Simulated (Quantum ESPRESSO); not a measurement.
# ZrO2, fluorite type, strained in the (001) plane: a series in biaxial strain in the plane, part 4 of 7

Wanted: a table for ZrO2, fluorite type, strained in the (001) plane against biaxial strain in the plane, and what can be fitted to it.

Quantum ESPRESSO 7.5; plane-wave DFT, PBE, GBRV ultrasoft pseudopotentials.

So far. Step 2 (Variable-cell relaxation of the reference):  The last row is no step: it is a fresh SCF in the final cell with a new plane-wave basis, +0 meV from the row before. Step 3 (Variable-cell relaxation, -4 %):  The last row is no step: it is a fresh SCF in the final cell with a new plane-wave basis, -2 meV from the row before.

## (5) Complex band structure, -4 %

Level of this step: complex band structure by pwcond; plane-wave DFT, PBE, GBRV ultrasoft pseudopotentials (Quantum ESPRESSO).

pwcond with ikind = 0 solves for the decaying states at each energy.

Contents of m0.cbs.in:

```
&inputcond
  outdir = './out'
  prefixl = 'm0.scf'
  band_file = 'm0.cbs'
  ikind = 0
  ewind = 4.0
  epsproj = 1e-05
  nz1 = 7
  energy0 = 5.55
  denergy = -0.15
/
3
  0.00000000 0.00000000 1.00000000
  0.50000000 0.00000000 1.00000000
  0.50000000 0.50000000 1.00000000
45
```

On the command line:

```bash
$ OMP_NUM_THREADS=1 mpirun -n 4 pwcond.x -in m0.cbs.in > m0.cbs.out
```

The log of the run:

```text
[banner, memory and clock lines left out]
Program PWCOND v.7.5 starts

          URL

     ./out/m0.scf.save/

     IMPORTANT: XC functional enforced from input :
     Exchange-correlation= PBE
                           (   1   4   3   4   0   0   0)
     Any further DFT definition will be discarded
     Please, verify this is what you really want

     Check: negative core charge=   -0.000004

     negative rho (up, down):  1.353E-01 0.000E+00
     Reading collected, re-writing distributed wavefunctions

===== INPUT FILE containing the left lead =====

     GEOMETRY:

     lattice parameter (alat)  =       6.5617  a.u.
     the volume                =     423.0424 (a.u.)^3
     the cross section         =      43.0564 (a.u.)^2
     l of the unit cell        =       1.4974 (alat)
     number of atoms/cell      =            6
     number of atomic types    =            2

     crystal axes: (cart. coord. in units of alat)
               a(1) = (  1.0000  0.0000  0.0000 )
               a(2) = (  0.0000  1.0000  0.0000 )
               a(3) = (  0.0000  0.0000  1.4974 )

   Cartesian axes

     site n.     atom                  positions (alat units)
          1        Zr     tau(  1)=(  0.0000  0.0000  1.4974  )
          2        O      tau(  2)=(  0.5000  0.0000  0.3743  )
          3        O      tau(  3)=(  0.0000  0.5000  0.3743  )
          4        Zr     tau(  4)=(  0.5000  0.5000  0.7487  )
          5        O      tau(  5)=(  0.5000  0.0000  1.1230  )
          6        O      tau(  6)=(  0.0000  0.5000  1.1230  )

     nr1s                      =           27
     nr2s                      =           27
     nr3s                      =           40
     nr1sx                     =           27
     nr2sx                     =           27
     nr3sx                     =           40
     nr1                       =           30
     nr2                       =           30
     nr3                       =           45
     nr1x                      =           30
     nr2x                      =           30
     nr3x                      =           45

 _______________________________
  Radii of nonlocal spheres:

     type       ibeta     ang. mom.          radius (alat units)
       Zr         1         0                    0.3401
       Zr         2         0                    0.3401
       Zr         3         1                    0.3401
       Zr         4         1                    0.3401
       Zr         5         2                    0.3401
       Zr         6         2                    0.3401
       O          1         0                    0.1909
       O          2         0                    0.1909
       O          3         1                    0.1909
       O          4         1                    0.1909
       O          5         2                    0.1909
----- General information -----

----- Complex band structure calculation -----

     nrx                       =           27
     nry                       =           27
     nz1                       =            7

     energy0               =         5.5E+00
     denergy               =        -1.5E-01
     nenergy               =         45
     ecut2d                =         4.0E+01
     ewind                 =         4.0E+00
     epsproj               =         1.0E-05

     number of k_|| points=    3
                       cryst. coord.
        k(    1) = (   0.0000000   0.0000000), wk =   0.3333333
        k(    2) = (   0.5000000   0.0000000), wk =   0.3333333
        k(    3) = (   0.5000000   0.5000000), wk =   0.3333333
----- Information about left lead -----

     nocros                   =           18
     noins                    =           70
     norb                     =          106
     norbf                    =          106
     nrz                      =           40

      iorb      type   ibeta   ang. mom.   m       position (alat)
        1        1       1        0        1   taunew(   1)=(  0.0000  0.0000  0.0000)
        2        1       2        0        1   taunew(   2)=(  0.0000  0.0000  0.0000)
        3        1       3        1        1   taunew(   3)=(  0.0000  0.0000  0.0000)
        4        1       3        1        2   taunew(   4)=(  0.0000  0.0000  0.0000)
        5        1       3        1        3   taunew(   5)=(  0.0000  0.0000  0.0000)
        6        1       4        1        1   taunew(   6)=(  0.0000  0.0000  0.0000)
        7        1       4        1        2   taunew(   7)=(  0.0000  0.0000  0.0000)
        8        1       4        1        3   taunew(   8)=(  0.0000  0.0000  0.0000)
        9        1       5        2        1   taunew(   9)=(  0.0000  0.0000  0.0000)
       10        1       5        2        2   taunew(  10)=(  0.0000  0.0000  0.0000)
       11        1       5        2        3   taunew(  11)=(  0.0000  0.0000  0.0000)
       12        1       5        2        4   taunew(  12)=(  0.0000  0.0000  0.0000)
       13        1       5        2        5   taunew(  13)=(  0.0000  0.0000  0.0000)
       14        1       6        2        1   taunew(  14)=(  0.0000  0.0000  0.0000)
       15        1       6        2        2   taunew(  15)=(  0.0000  0.0000  0.0000)
       16        1       6        2        3   taunew(  16)=(  0.0000  0.0000  0.0000)
       17        1       6        2        4   taunew(  17)=(  0.0000  0.0000  0.0000)
       18        1       6        2        5   taunew(  18)=(  0.0000  0.0000  0.0000)
       19        2       1        0        1   taunew(  19)=(  0.5000  0.0000  0.3743)
       20        2       2        0        1   taunew(  20)=(  0.5000  0.0000  0.3743)
       21        2       3        1        1   taunew(  21)=(  0.5000  0.0000  0.3743)
       22        2       3        1        2   taunew(  22)=(  0.5000  0.0000  0.3743)
       23        2       3        1        3   taunew(  23)=(  0.5000  0.0000  0.3743)
       24        2       4        1        1   taunew(  24)=(  0.5000  0.0000  0.3743)
       25        2       4        1        2   taunew(  25)=(  0.5000  0.0000  0.3743)
       26        2       4        1        3   taunew(  26)=(  0.5000  0.0000  0.3743)
       27        2       5        2        1   taunew(  27)=(  0.5000  0.0000  0.3743)
       28        2       5        2        2   taunew(  28)=(  0.5000  0.0000  0.3743)
       29        2       5        2        3   taunew(  29)=(  0.5000  0.0000  0.3743)
       30        2       5        2        4   taunew(  30)=(  0.5000  0.0000  0.3743)
       31        2       5        2        5   taunew(  31)=(  0.5000  0.0000  0.3743)
       32        2       1        0        1   taunew(  32)=(  0.0000  0.5000  0.3743)
[...]
34        2       3        1        1   taunew(  34)=(  0.0000  0.5000  0.3743)
       35        2       3        1        2   taunew(  35)=(  0.0000  0.5000  0.3743)
       36        2       3        1        3   taunew(  36)=(  0.0000  0.5000  0.3743)
       37        2       4        1        1   taunew(  37)=(  0.0000  0.5000  0.3743)
       38        2       4        1        2   taunew(  38)=(  0.0000  0.5000  0.3743)
       39        2       4        1        3   taunew(  39)=(  0.0000  0.5000  0.3743)
       40        2       5        2        1   taunew(  40)=(  0.0000  0.5000  0.3743)
       41        2       5        2        2   taunew(  41)=(  0.0000  0.5000  0.3743)
       42        2       5        2        3   taunew(  42)=(  0.0000  0.5000  0.3743)
       43        2       5        2        4   taunew(  43)=(  0.0000  0.5000  0.3743)
       44        2       5        2        5   taunew(  44)=(  0.0000  0.5000  0.3743)
       45        1       1        0        1   taunew(  45)=(  0.5000  0.5000  0.7487)
       46        1       2        0        1   taunew(  46)=(  0.5000  0.5000  0.7487)
       47        1       3        1        1   taunew(  47)=(  0.5000  0.5000  0.7487)
       48        1       3        1        2   taunew(  48)=(  0.5000  0.5000  0.7487)
       49        1       3        1        3   taunew(  49)=(  0.5000  0.5000  0.7487)
       50        1       4        1        1   taunew(  50)=(  0.5000  0.5000  0.7487)
       51        1       4        1        2   taunew(  51)=(  0.5000  0.5000  0.7487)
       52        1       4        1        3   taunew(  52)=(  0.5000  0.5000  0.7487)
       53        1       5        2        1   taunew(  53)=(  0.5000  0.5000  0.7487)
       54        1       5        2        2   taunew(  54)=(  0.5000  0.5000  0.7487)
       55        1       5        2        3   taunew(  55)=(  0.5000  0.5000  0.7487)
       56        1       5        2        4   taunew(  56)=(  0.5000  0.5000  0.7487)
       57        1       5        2        5   taunew(  57)=(  0.5000  0.5000  0.7487)
       58        1       6        2        1   taunew(  58)=(  0.5000  0.5000  0.7487)
       59        1       6        2        2   taunew(  59)=(  0.5000  0.5000  0.7487)
       60        1       6        2        3   taunew(  60)=(  0.5000  0.5000  0.7487)
       61        1       6        2        4   taunew(  61)=(  0.5000  0.5000  0.7487)
       62        1       6        2        5   taunew(  62)=(  0.5000  0.5000  0.7487)
       63        2       1        0        1   taunew(  63)=(  0.5000  0.0000  1.1230)
       64        2       2        0        1   taunew(  64)=(  0.5000  0.0000  1.1230)
       65        2       3        1        1   taunew(  65)=(  0.5000  0.0000  1.1230)
       66        2       3        1        2   taunew(  66)=(  0.5000  0.0000  1.1230)
       67        2       3        1        3   taunew(  67)=(  0.5000  0.0000  1.1230)
       68        2       4        1        1   taunew(  68)=(  0.5000  0.0000  1.1230)
       69        2       4        1        2   taunew(  69)=(  0.5000  0.0000  1.1230)
       70        2       4        1        3   taunew(  70)=(  0.5000  0.0000  1.1230)
       71        2       5        2        1   taunew(  71)=(  0.5000  0.0000  1.1230)
       72        2       5        2        2   taunew(  72)=(  0.5000  0.0000  1.1230)
       73        2       5        2        3   taunew(  73)=(  0.5000  0.0000  1.1230)
       74        2       5        2        4   taunew(  74)=(  0.5000  0.0000  1.1230)
       75        2       5        2        5   taunew(  75)=(  0.5000  0.0000  1.1230)
       76        2       1        0        1   taunew(  76)=(  0.0000  0.5000  1.1230)
       77        2       2        0        1   taunew(  77)=(  0.0000  0.5000  1.1230)
       78        2       3        1        1   taunew(  78)=(  0.0000  0.5000  1.1230)
       79        2       3        1        2   taunew(  79)=(  0.0000  0.5000  1.1230)
       80        2       3        1        3   taunew(  80)=(  0.0000  0.5000  1.1230)
       81        2       4        1        1   taunew(  81)=(  0.0000  0.5000  1.1230)
       82        2       4        1        2   taunew(  82)=(  0.0000  0.5000  1.1230)
       83        2       4        1        3   taunew(  83)=(  0.0000  0.5000  1.1230)
       84        2       5        2        1   taunew(  84)=(  0.0000  0.5000  1.1230)
       85        2       5        2        2   taunew(  85)=(  0.0000  0.5000  1.1230)
       86        2       5        2        3   taunew(  86)=(  0.0000  0.5000  1.1230)
       87        2       5        2        4   taunew(  87)=(  0.0000  0.5000  1.1230)
       88        2       5        2        5   taunew(  88)=(  0.0000  0.5000  1.1230)
       89        1       1        0        1   taunew(  89)=(  0.0000  0.0000  1.4974)
       90        1       2        0        1   taunew(  90)=(  0.0000  0.0000  1.4974)
       91        1       3        1        1   taunew(  91)=(  0.0000  0.0000  1.4974)
       92        1       3        1        2   taunew(  92)=(  0.0000  0.0000  1.4974)
       93        1       3        1        3   taunew(  93)=(  0.0000  0.0000  1.4974)
       94        1       4        1        1   taunew(  94)=(  0.0000  0.0000  1.4974)
       95        1       4        1        2   taunew(  95)=(  0.0000  0.0000  1.4974)
       96        1       4        1        3   taunew(  96)=(  0.0000  0.0000  1.4974)
       97        1       5        2        1   taunew(  97)=(  0.0000  0.0000  1.4974)
       98        1       5        2        2   taunew(  98)=(  0.0000  0.0000  1.4974)
       99        1       5        2        3   taunew(  99)=(  0.0000  0.0000  1.4974)
      100        1       5        2        4   taunew( 100)=(  0.0000  0.0000  1.4974)
      101        1       5        2        5   taunew( 101)=(  0.0000  0.0000  1.4974)
      102        1       6        2        1   taunew( 102)=(  0.0000  0.0000  1.4974)
      103        1       6        2        2   taunew( 103)=(  0.0000  0.0000  1.4974)
      104        1       6        2        3   taunew( 104)=(  0.0000  0.0000  1.4974)
      105        1       6        2        4   taunew( 105)=(  0.0000  0.0000  1.4974)
      106        1       6        2        5   taunew( 106)=(  0.0000  0.0000  1.4974)
 ngper, shell number =          137          22
 ngper, n2d =          137         122
---  E-Ef =    5.5500000  k =    0.0000000   0.0000000
---  ie =          1  ik =          1
 Nchannels of the left tip =            1
 Right moving states:
   k1(2pi/a)   k2(2pi/a)   E-Ef (eV)
   0.0645216   0.0000000   5.5500000
 Left moving states:
   k1(2pi/a)   k2(2pi/a)   E-Ef (eV)
  -0.0645216   0.0000000   5.5500000

---  E-Ef =    5.4000000  k =    0.0000000   0.0000000
---  ie =          2  ik =          1
 Nchannels of the left tip =            0
 Right moving states:
   k1(2pi/a)   k2(2pi/a)   E-Ef (eV)
 Left moving states:
   k1(2pi/a)   k2(2pi/a)   E-Ef (eV)
[... further energies and points left out ...]
---  E-Ef =   -0.9000000  k =    0.5000000   0.5000000
---  ie =         44  ik =          3
 Nchannels of the left tip =            2
 Right moving states:
   k1(2pi/a)   k2(2pi/a)   E-Ef (eV)
   0.3004124   0.0000000  -0.9000000
   0.4959981   0.0000000  -0.9000000
 Left moving states:
   k1(2pi/a)   k2(2pi/a)   E-Ef (eV)
  -0.3004124  -0.0000000  -0.9000000
  -0.4959981   0.0000000  -0.9000000

---  E-Ef =   -1.0500000  k =    0.5000000   0.5000000
---  ie =         45  ik =          3
 Nchannels of the left tip =            2
 Right moving states:
   k1(2pi/a)   k2(2pi/a)   E-Ef (eV)
   0.2899139  -0.0000000  -1.0500000
   0.4869605   0.0000000  -1.0500000
 Left moving states:
   k1(2pi/a)   k2(2pi/a)   E-Ef (eV)
  -0.2899139  -0.0000000  -1.0500000
  -0.4869605   0.0000000  -1.0500000

Note: The following floating-point exceptions are signalling: IEEE_UNDERFLOW_FLAG IEEE_DENORMAL
Note: The following floating-point exceptions are signalling: IEEE_UNDERFLOW_FLAG IEEE_DENORMAL
Note: The following floating-point exceptions are signalling: IEEE_UNDERFLOW_FLAG IEEE_DENORMAL
Note: The following floating-point exceptions are signalling: IEEE_UNDERFLOW_FLAG IEEE_DENORMAL
```

Wall time 67 s (4 MPI ranks of AMD EPYC 9R14 (Zen 4), shared host); peak memory 0.3 GiB; 4.5 min of CPU time.

The run finished, but its numbers are not taken as the system's. The fault: open channels inside the gap, a failure of the reduced basis.

(Part 4 of 7 ends here.)

[Logs are printed without paths, hosts, clocks, repeated set-up lines and the standing remarks that a program may print on its own settings, such as how far it seeks lower states.]

[Hosts, paths, dates, database ids (printed as entryN), source tags and the programs' standing remarks are cut or masked in the printed files.]

[Maps of the electrostatic potential energy from the unnamed code leave out the sawtooth potential of an applied field or a dipole correction, so their vacuum need not be flat; planar profiles and work functions include it.]
